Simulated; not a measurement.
# Levels of theory for the phonons of BiN (built on the sites of a database entry of SbAs), part 2 of 4

Wanted: the same phonon run on BiN (built on the sites of a database entry of SbAs) at several levels of theory.

DFT PBEsol, scalar-relativistic, plane waves, PAW (the session's first sound run).

So far. Step 5 (Tight relaxation): The forces vanish by symmetry and the pressure is 0.000 GPa, within the tolerances set. The cell now holds 16.40 Å³/atom. Within 0.01 Å the structure now has space group Fm-3m, not the R-3m of the start.

The structure was built from a prototype and need not be the compound's stable phase.

### Step 6. Phonons at this level, cutoff 420 eV, level PBEsol, PAW

Phonons at the base level, against which the other rungs are read.

Input file input.yaml:

```yaml
crystal:
  lattice:
    - [1.7966649457, 1.0373064156, 2.9339410665]
    - [-1.7966649457, 1.0373064156, 2.9339410665]
    - [0.0, -2.0746085546, 2.9339425785]
  atoms:
    - { symbol: Bi, position: [0.5, 0.5, 0.5] }
    - { symbol: "N", position: [0.0, 0.0, 0.0] }
kpoints:
  mp_grid: { grid: [12, 12, 12] }
hamiltonian:
  xc: pbesol
scf:
  occupations: { method: gaussian, width: 0.02 }
output:
  eigenvalues: true
phonons:
  method: dfpt
  qmesh: [2, 2, 2]
  temperatures: { t_max: 1000, t_step: 50 }
  qpath:
    path:
      - [[0.0, 0.0, 0.0], [0.5, 0.5, 0.0], [0.625, 0.375, 0.0]]
      - [[0.375, 0.0, -0.375], [0.0, 0.0, 0.0], [0.5, 0.0, 0.0], [0.5, 0.25, -0.25], [0.5, 0.5, 0.0]]
    npoints: 10
```

Run with:

```console
$ dft run input.yaml --threads 8 --pin off --max-ram 14336MiB --backend cpu --events-out ev --progress --plain --runs-dir out
```

Numbers of over 12 decimals in the logs are rounded to 6 here.

Log:

```text
[...]
Crystal: 2 atoms, lattice volume = 32.808 Å³
Basis set: ecut = 420 eV, 645 PW (Γ), exchange–correlation on 50×50×50 points (8 copies of the dense FFT grid, shifted against one another)
Bands: 14, of which v1, the nominal top of the filled ones, is band 10 counted from 1 (9 counted from 0)
Symmetry: 48 space group operations
k-points: 72 of 1728
[...]
SCF iter   1: F=—  HF=-12619.181643 eV  |F-HF|=—  |Δ(HF+E_count)|=         —  Δρ=1.83e-2  dr2=1.37e-1  ethr=1.77e-3  ⟨swp⟩=5.9  Hψ=5174  notcnv=0
[...]
SCF iter   8: F=-12619.152119 eV  HF=-12619.152119 eV  |F-HF|=7.28e-12  |Δ(HF+E_count)|=  6.55e-11  Δρ=2.57e-8  dr2=7.44e-14  ethr=1.00e-12  ⟨swp⟩=6.3  Hψ=4691  notcnv=0
SCF 1 converged in 8 iterations: F = -12619.152119 eV  dr2 = 7.44e-14
[...]
SCF iter   9: F=-12619.152119 eV  HF=-12619.152119 eV  |F-HF|=3.64e-12  |Δ(HF+E_count)|=  7.28e-12  Δρ=2.58e-8  dr2=7.12e-14  ethr=1.00e-12  ⟨swp⟩=1.0  Hψ=2308  notcnv=0
SCF 2 converged in 9 iterations: F = -12619.152119 eV  dr2 = 7.12e-14
k-points: 189 of 1728 (irreducible under 6 space group operations, time reversal used)
[...]
SCF iter   3: F=-12619.152119 eV  HF=-12619.152119 eV  |F-HF|=3.27e-11  |Δ(HF+E_count)|=  5.09e-11  Δρ=3.67e-7  dr2=2.59e-11  ethr=1.00e-12  ⟨swp⟩=4.5  Hψ=12019  notcnv=0
SCF 3 converged in 3 iterations: F = -12619.152119 eV  dr2 = 2.59e-11
NSCF: frozen V_eff on 189 k-points
[...]
DFPT response loops at Γ: preconditioner auto → none (the input reference at scf.mixing.eps_inf says where Resta's filter doesn't serve); β = 0.50; Broyden in place of MSR1
k-points: 781 of 8000 (irreducible under 6 space group operations, time reversal used)
[...]
SCF iter   6: F=-12619.150931 eV  HF=-12619.150931 eV  |F-HF|=4.18e-11  |Δ(HF+E_count)|=  1.95e-10  Δρ=3.96e-7  dr2=5.94e-11  ethr=1.00e-12  ⟨swp⟩=5.4  Hψ=50416  notcnv=0
SCF 4 converged in 6 iterations: F = -12619.150931 eV  dr2 = 5.94e-11
[...]
DFPT response loops at q = (0, 0, -0.5) (fractional): preconditioner auto → Resta (q_TF=auto, 2.512 Å⁻¹)  ε∞=17.6 (no band partly filled); β = 1.00, the filter's whole step (`scf.mixing.beta` (0.50) is not read by the response loops at its default; to damp them type it under 1.00, their step now; it binds the ground state too); Broyden in place of MSR1
[...]
SCF converged after 8 iterations
Free energy (F): -12619.152119 eV
[...]
Internal energy: -12619.152119 eV  (E = F + TS)
E sigma→0 (E₀):  -12619.152119 eV
Fermi energy:    13.481803 eV
[...]
--- Band table (eV; the first three rows and the last of 72) ---
  k-point 0: bands = [... 6 lower, 6.2846, 11.0971, 11.0971, 11.0971, 19.8430, 19.8430, 19.8430, 22.1983]
  k-point 1: bands = [... 6 lower, 6.0088, 11.1264, 11.1264, 11.2710, 18.8898, 19.4408, 19.4408, 21.5578]
  k-point 2: bands = [... 6 lower, 5.2907, 11.2123, 11.2123, 11.6686, 17.2531, 18.5534, 18.5534, 21.2750]
  k-point 71: bands = [... 6 lower, 3.1802, 7.5840, 7.5840, 12.7465, 15.7190, 17.8689, 17.8689, 23.8208]
--- Phonons (Γ-DFPT): 2 representative perturbations + reference (Σ response iterations 6) ---
  ASR residual: 3.472e-5 → 0.000e0 eV/Å²; symmetrization residual: 1.397e-7 eV/Å²
  ASR residual per site (eV/Å²): 3.47e-5 7.38e-6
  Γ frequencies (cm⁻¹): -204.12 -204.12 -204.12 0.00 0.00 0.00
--- Phonons (arbitrary-q DFPT): 3 irreducible q on the 2×2×2 mesh ---
  q = [0.0000, 0.0000, 0.0000] (star 1, of the zone-centre solve; hermiticity 1.39e-7, symmetrization 5.40e-12): -204.12 -204.12 -204.12 -0.00 -0.00 0.00
  q = [0.0000, 0.0000, -0.5000] (star 4, 4 solved perturbations on 476 of 1728 k-point pairs; hermiticity 2.48e-8, symmetrization 1.24e-8): 59.73 59.73 159.25 333.40 333.40 404.33
[...]
sum rule: each row above includes the acoustic sum rule's correction from the zone centre's row sums; it moved no ω² by more than (0.38 cm⁻¹)²
  mesh force constants: q→R imaginary residual 2.40e-17; ASR residual 3.472e-5 → 0.000e0 eV/Å²; symmetrization residual 5.329e-15 eV/Å²
  interpolated dispersion: 62 rows × 6 modes
  density of states and harmonic sums: on the 22×22×22 q-mesh, interpolated from the force constants of a 2×2×2 supercell (no non-analytic term)
  largest difference from the sums on the solved wave vectors: F 2.52e-1 eV, S 3.60e-4 and C_V 1.12e-4 eV/K
  zero-point energy: 0.053677 eV/cell   skipped modes (ω ≤ 0): 265, of them read as no rigid motion or as one in doubt: 262 (6.206e-1 modes/cell left out, lowest -204.12 cm⁻¹)   left out of the sums: 1.03e-1 of the cell's modes: C_V's classical limit lies that fraction below 3 k_B per atom; for a crystal, a wire or a layer, F and S can be off by more, and a phonons.interpolated_qmesh denser along its periods is the remedy for the sampling
```

Wall time 29 s (8 threads of Arm Neoverse V2, shared host); peak memory 0.88 GiB; 3.5 min of CPU time.

In the SCF lines HF is the Harris–Foulkes energy and dr2 the Hartree energy of the density residual, in eV; the loop may stop once dr2 is under the threshold and the program's other checks hold. Hψ counts applications of the Hamiltonian.

This step gave:

| Item | Value |
| --- | --- |
| sum-rule residual before enforcement | 3.47e-5 eV/Å² |
| lowest frequency on the path | -204.1 cm⁻¹ |
| point group | m-3m |
| highest frequency on the path or at a solved wavevector | 404.3 cm⁻¹ |
| highest optical mode at the zone centre (no LO-TO term) | -204.1 cm⁻¹ |
| lowest optical zone-centre mode | -204.1 cm⁻¹ |
| lowest mode on the q mesh (acoustic modes at Γ apart) | -204.1 cm⁻¹ |

Without the LO-TO term. Patterns of degenerate modes are one choice out of their space. The modes at Γ (shares of kinetic energy by element, %) (negative means imaginary):

| mode | frequency (cm⁻¹) | symmetry | Bi % | N % |
| --- | --- | --- | --- | --- |
| 1 | -204.1 | T1u | 6 | 94 |
| 2 | -204.1 | T1u | 6 | 94 |
| 3 | -204.1 | T1u | 6 | 94 |
| 4 | 0.0 | acoustic | 94 | 6 |
| 5 | 0.0 | acoustic | 94 | 6 |
| 6 | 0.0 | acoustic | 94 | 6 |

Displacements in mode 3 (-204.1 cm⁻¹), the largest set to 1:
```
Bi1  0.00 -0.07 -0.03
N2   0.03  1.00  0.42
```

Interpolated from a 2×2×2 q mesh, rough between the solved points, without the LO-TO term. The phonon branches at the labelled points (cm⁻¹):

| point | branch 1 | branch 2 | branch 3 | branch 4 | branch 5 | branch 6 |
| --- | --- | --- | --- | --- | --- | --- |
| Γ | -204 | -204 | -204 | 0 | 0 | 0 |
| halfway | -47 | -47 | 74 | 164 | 164 | 165 |
| X | -144 | -144 | -140 | 94 | 94 | 152 |
| halfway | -107 | -101 | -87 | 108 | 122 | 166 |
| U | -22 | 54 | 88 | 171 | 214 | 218 |
| jump to K | -22 | 54 | 88 | 171 | 214 | 218 |
| halfway | -13 | 53 | 111 | 211 | 246 | 272 |
| Γ | -204 | -204 | -204 | 0 | 0 | 0 |
| halfway | -27 | -27 | 103 | 193 | 193 | 251 |
| L | 60 | 60 | 159 | 333 | 333 | 404 |
| halfway | 51 | 71 | 132 | 263 | 277 | 325 |
| W | 51 | 51 | 75 | 185 | 212 | 212 |
| halfway | -71 | -70 | -42 | 125 | 146 | 179 |
| X | -144 | -144 | -140 | 94 | 94 | 152 |

The phonon branches as a text plot (rows in cm⁻¹):

```
    392 |                                      *****
    366 |                                           *
    341 |                                     *  **  *
    316 |                    ***             * **  ** *
    290 |                   ***               *      * *
    265 |                  *   **                     ***
    240 |                   *****           **         **
    214 |                ***    **                      ****
    189 |               **       *         **            *****
    163 |      ************      *              ****        *****
    138 |    **  *      *         **       *  **    ***      **
    113 |         **   *   ****** **      * **         **     **
     87 |   *       ***  ******  ***                     **    **
     62 |  ******         *    **   *    ***   **************
     37 | **             * *****  ****  **   **         *  * *
     11 |**      *      *            ****                   *
    -14 |                 *     **                          *
    -39 |      **        *       *          *                *
    -65 |   ***  *      *                 **
    -90 |         **   *          **                          *
   -115 |   *       *  *                  *                    *
   -141 |  *        ***             *                          **
   -166 |  *                             *
   -191 |**                          ****
         Γ           X  U|K            Γ         L        W     X
```

Acoustic zeros apart, the lowest mode solved is imaginary, 204.1i cm⁻¹, so the energy falls along it.

### Step 7. Relaxation at the next level, cutoff 420 eV, k-mesh 12×12×12

LDA is the simplest rung. It overbinds, so a smaller cell is to be expected. The cell is relaxed at this level first, starting from the base cell; the level goes from PBEsol, PAW to LDA, PAW.

This step: DFT LDA, scalar-relativistic, plane waves, PAW.

input.yaml, the sections that differ from step 6:

```yaml
hamiltonian:
  xc: lda
output:
  forces: true
  stress: true
  eigenvalues: true
  write_density: true
  write_potential: true
  elf: true
  volumetric_format: npy
relax:
  adjacent_minimum: "off"
  f_tol: 0.001
  max_steps: 60
  cell: { stress_tol: 0.01 }
# crystal, kpoints, scf: as in step 6
# phonons: removed
```

Log:

```text
[...]
Crystal: 2 atoms, lattice volume = 32.808 Å³
Basis set: ecut = 420 eV, 645 PW (Γ)
Bands: 14, of which v1, the nominal top of the filled ones, is band 10 counted from 1 (9 counted from 0)
Symmetry: 48 space group operations
[...]
k-points: 72 of 1728
[...]
k-point 71: bands = [... 6 lower, 3.2580, 7.6529, 7.6529, 12.9358, 15.9715, 18.1039, 18.1039, 24.1440]
--- Relaxed structure (5 steps of the walk, 4 accepted, 2 SCFs on fresh bases) ---
[...]
cell:  # Å, volume = 32.1223 Å³
    - [1.784064, 1.030031, 2.913364]
    - [-1.784064, 1.030031, 2.913364]
    - [0, -2.060058, 2.913366]
  atoms:
    - { symbol: Bi, position: [0.500000, 0.500000, 0.5] }
    - { symbol: N, position: [0, 0, 0] }
[key lines of the parts left out:]
SCF converged after 9 iterations
Free energy (F): -12458.358723 eV
Fermi energy:    13.704951 eV
P = ⅓ Tr σ = -0.0009 GPa (-0.009 kbar)
```

Elapsed: 2.4 s, on 8 threads; peak memory 0.35 GiB.

Step by step:

| step | energy less that of the first step (eV) | largest force component (eV/Å) | pressure (GPa) | volume (Å³) |
| --- | --- | --- | --- | --- |
| 1 | 0.0000 | 0.0000 | -2.95 | 32.81 |
| 2 | 0.0085 | 0.0000 | 5.65 | 31.03 |
| 3 | -0.0077 | 0.0000 | -0.18 | 32.17 |
| 4 | -0.0078 | 0.0000 | 0.01 | 32.14 |
| 5* | -0.0064 | 0.0000 | -0.06 | 32.14 |
| 6 | -0.0065 | 0.0000 | 0.00 | 32.12 |
| 7* | -0.0065 | 0.0000 | 0.00 | 32.12 |

Relaxation steps marked * repeat the geometry before them on a plane-wave basis chosen anew for their cell, so energy and pressure can jump there. Relaxation step 2 was tried and not accepted.

The run keeps the 48 symmetry operations that it works with, so distortions that break them were not tested.

| conventional cell, symmetrised | before | after | change |
| --- | --- | --- | --- |
| a (Å) | 5.082 | 5.046 | -0.7 % |
| b (Å) | 5.082 | 5.046 | -0.7 % |
| c (Å) | 5.082 | 5.046 | -0.7 % |
| volume (Å³/atom) | 16.40 | 16.06 | -2.1 % |

Final coordinates:

```cif
data_structure
_symmetry_space_group_name_H-M 'P 1'
_symmetry_Int_Tables_number 1
_cell_length_a 3.5681
_cell_length_b 3.5681
_cell_length_c 3.5681
_cell_angle_alpha 60.000
_cell_angle_beta 60.000
_cell_angle_gamma 60.000
_cell_volume 32.12
loop_
_atom_site_label
_atom_site_type_symbol
_atom_site_fract_x
_atom_site_fract_y
_atom_site_fract_z
_atom_site_occupancy
Bi1 Bi 0.50000 0.50000 0.50000 1
N2 N 0.00000 0.00000 0.00000 1
```

Numbers from this step:

```yaml
pressure: -9.43e-4 GPa
gap_on_the_k_mesh: 0.1948 eV
volume_per_atom: 16.06 Å³
direct_gap_on_mesh: 0.3811 eV
```

Electrostatic potential energy in the ac plane of the cell as run, not the conventional one, at fractional y = 0.000, with atoms of N within 0.2 Å of it. With pseudopotentials it is smooth inside the atoms' cores, unlike the true potential.

Ten even steps from '0' (-44 eV) to '9' (15 eV), each cell a mean:
```
00279999999961
22379999999996
76789999999999
99999999999999
99999999999999
99999999999999
99999999999999
99999999999999
99999999999999
99999999999999
99999999999877
47999999999732
03799999999620
00499999999720
```
Columns run along a (3.6 Å; values clipped at the 3rd and 97th percentile), rows up along c (3.6 Å). Atoms in or near the plane, at fractional coordinates: N at (0.00, 0.00).

ELF in the ac plane of the cell as run, not the conventional one, at fractional y = 0.000, with atoms of N within 0.2 Å of it. It is the smooth field of the valence electrons, not physical close to the nuclei.

Ten even steps from '0' (0.10) to '9' (0.81), each cell a mean:
```
34897300014897
88997410002589
99997410001258
78886310010124
24443200011001
01111000000000
00000000000000
00000000001110
10001100023443
52101100136777
97310000148999
99731000148998
58972000148984
05995100027983
```
Columns run along a (3.6 Å), rows up along c (3.6 Å). Atoms in or near the plane, at fractional coordinates: N at (0.00, 0.00).

Valence density in the ac plane of the cell as run, not the conventional one, at fractional y = 0.000, with atoms of N within 0.2 Å of it. It is the smooth field of the valence electrons, not physical close to the nuclei.

Ten even steps from '_' (0.1 e/Å³) to '@' (3.5 e/Å³), each cell a mean:
```
@@@@**::______________..--##
**##++::..______________..--
::----::..________________..
__......____________________
____________________________
____________________________
____________________________
____________________________
____________________________
______________________....__
..__________________..::::::
++::..______________..--++**
%%**::______________..--##@@
@@%%++..______________::**@@
```
Columns run along a (3.6 Å), rows up along c (3.6 Å). Atoms in or near the plane, at fractional coordinates: N at (0.00, 0.00).

The volume is 16.06 Å³/atom, -2.1 % against the base level.

### Step 8. Phonons at this level, cutoff 420 eV, level LDA, PAW

Phonons at this level's own cell.

Input file input.yaml:

```yaml
crystal:
  lattice:
    - [1.7840641624, 1.0300313399, 2.913364077]
    - [-1.7840641624, 1.0300313399, 2.913364077]
    - [0.0, -2.0600584333, 2.9133655784]
  atoms:
    - { symbol: Bi, position: [0.5, 0.5, 0.5] }
    - { symbol: "N", position: [0.0, 0.0, 0.0] }
kpoints:
  mp_grid: { grid: [12, 12, 12] }
hamiltonian:
  xc: lda
scf:
  occupations: { method: gaussian, width: 0.02 }
output:
  eigenvalues: true
phonons:
  method: dfpt
  qmesh: [2, 2, 2]
  temperatures: { t_max: 1000, t_step: 50 }
  qpath:
    path:
      - [[0.0, 0.0, 0.0], [0.5, 0.5, 0.0], [0.625, 0.375, 0.0]]
      - [[0.375, 0.0, -0.375], [0.0, 0.0, 0.0], [0.5, 0.0, 0.0], [0.5, 0.25, -0.25], [0.5, 0.5, 0.0]]
    npoints: 10
```

Log:

```text
[...]
Crystal: 2 atoms, lattice volume = 32.122 Å³
Basis set: ecut = 420 eV, 609 PW (Γ), exchange–correlation on 48×48×48 points (8 copies of the dense FFT grid, shifted against one another)
Bands: 14, of which v1, the nominal top of the filled ones, is band 10 counted from 1 (9 counted from 0)
Symmetry: 48 space group operations
k-points: 72 of 1728
[...]
k-point 71: bands = [... 6 lower, 3.2580, 7.6529, 7.6529, 12.9358, 15.9715, 18.1039, 18.1039, 24.1440]
[...]
ASR residual: 2.374e-5 → 0.000e0 eV/Å²; symmetrization residual: 3.206e-7 eV/Å²
  ASR residual per site (eV/Å²): 2.37e-5 1.66e-5
  Γ frequencies (cm⁻¹): -206.29 -206.29 -206.29 0.00 0.00 0.00
--- Phonons (arbitrary-q DFPT): 3 irreducible q on the 2×2×2 mesh ---
[...]
interpolated dispersion: 62 rows × 6 modes
[...]
[key lines of the parts left out:]
SCF converged after 8 iterations
Free energy (F): -12458.358724 eV
Fermi energy:    13.704952 eV
```

The job ended after 15 s (8 threads; peak memory 0.85 GiB).

Without the LO-TO term. Patterns of degenerate modes are one choice out of their space. Modes at Γ, with each element's share of the kinetic energy (negative means imaginary):

| mode | frequency (cm⁻¹) | symmetry | Bi % | N % |
| --- | --- | --- | --- | --- |
| 1 | -206.3 | T1u | 6 | 94 |
| 2 | -206.3 | T1u | 6 | 94 |
| 3 | -206.3 | T1u | 6 | 94 |
| 4 | 0.0 | acoustic | 94 | 6 |
| 5 | 0.0 | acoustic | 94 | 6 |
| 6 | 0.0 | acoustic | 94 | 6 |

The highest optical mode at the zone centre (no LO-TO term) is -206.3 cm⁻¹, -2.2 cm⁻¹ against the base run, at a volume -2.1 % from the base.

### Step 9. Relaxation at the next level, cutoff 420 eV, k-mesh 12×12×12 (run 2)

PBE is the common GGA; it tends to give cells a little large. The cell is relaxed at this level first, starting from the base cell; the level goes from PBEsol, PAW to PBE, PAW.

This step: DFT PBE, scalar-relativistic, plane waves, PAW.

Input file input.yaml:

```yaml
crystal:
  lattice:
    - [1.7966649457, 1.0373064156, 2.9339410665]
    - [-1.7966649457, 1.0373064156, 2.9339410665]
    - [0.0, -2.0746085546, 2.9339425785]
  atoms:
    - { symbol: Bi, position: [0.5, 0.5, 0.5] }
    - { symbol: "N", position: [0.0, 0.0, 0.0] }
kpoints:
  mp_grid: { grid: [12, 12, 12] }
hamiltonian:
  xc: pbe
scf:
  occupations: { method: gaussian, width: 0.02 }
output:
  forces: true
  stress: true
  eigenvalues: true
relax:
  adjacent_minimum: "off"
  f_tol: 0.001
  max_steps: 60
  cell: { stress_tol: 0.01 }
```

Log:

```text
[...]
Crystal: 2 atoms, lattice volume = 32.808 Å³
Basis set: ecut = 420 eV, 645 PW (Γ), exchange–correlation on 50×50×50 points (8 copies of the dense FFT grid, shifted against one another)
Bands: 14, of which v1, the nominal top of the filled ones, is band 10 counted from 1 (9 counted from 0)
Symmetry: 48 space group operations
[...]
k-points: 72 of 1728
[...]
k-point 71: bands = [... 6 lower, 2.7383, 7.3674, 7.3674, 12.2341, 15.1015, 17.2886, 17.2886, 23.1948]
--- Relaxed structure (6 steps of the walk, 5 accepted, 2 SCFs on fresh bases) ---
[...]
cell:  # Å, volume = 34.0545 Å³
    - [1.819142, 1.050284, 2.970646]
    - [-1.819142, 1.050284, 2.970646]
    - [0, -2.100563, 2.970648]
  atoms:
    - { symbol: Bi, position: [0.500000, 0.500000, 0.5] }
    - { symbol: N, position: [0, 0, 0] }
[key lines of the parts left out:]
SCF converged after 6 iterations
Free energy (F): -12778.969112 eV
Fermi energy:    12.891672 eV
P = ⅓ Tr σ = 0.0032 GPa (0.032 kbar)
```

Run time: 2.5 s. Hardware: 8 threads; peak memory 0.36 GiB; 15 s of CPU time.

The steps of the relaxation:

| step | energy less that of the first step (eV) | largest force component (eV/Å) | pressure (GPa) | volume (Å³) |
| --- | --- | --- | --- | --- |
| 1 | 0.0000 | 0.0000 | 5.04 | 32.81 |
| 2 | 0.0287 | 0.0000 | -6.41 | 36.01 |
| 3 | -0.0160 | 0.0000 | -0.44 | 34.14 |
| 4 | -0.0164 | 0.0000 | -0.01 | 34.03 |
| 5 | -0.0164 | 0.0000 | 0.00 | 34.02 |
| 6* | -0.0189 | 0.0000 | 0.11 | 34.02 |
| 7 | -0.0189 | 0.0000 | 0.00 | 34.05 |
| 8* | -0.0190 | 0.0000 | 0.00 | 34.05 |

Relaxation steps marked * repeat the geometry before them on a plane-wave basis chosen anew for their cell, so energy and pressure can jump there. Relaxation step 2 was tried and not accepted.

Forces are held to the 48 operations that the run works with; a distortion that breaks them can't arise in this run.

| conventional cell, symmetrised | before | after | change |
| --- | --- | --- | --- |
| a (Å) | 5.082 | 5.145 | +1.3 % |
| b (Å) | 5.082 | 5.145 | +1.3 % |
| c (Å) | 5.082 | 5.145 | +1.3 % |
| volume (Å³/atom) | 16.40 | 17.03 | +3.8 % |

Final coordinates:

```xyz
2
Lattice="1.8191 1.0503 2.9706 -1.8191 1.0503 2.9706 0.0000 -2.1006 2.9706" Properties=species:S:1:pos:R:3 pbc="T T T"
Bi    0.0000    0.0000    4.4560
N     0.0000    0.0000    0.0000
```

The volume is 17.03 Å³/atom, +3.8 % against the base level.

(Part 2 of 4 ends here.)

[Logs are printed without paths, hosts, clocks, repeated set-up lines and the standing remarks that a program may print on its own settings, such as how far it seeks lower states.]

[Hosts, paths, dates, database ids (printed as entryN), source tags and the programs' standing remarks are cut or masked in the printed files.]
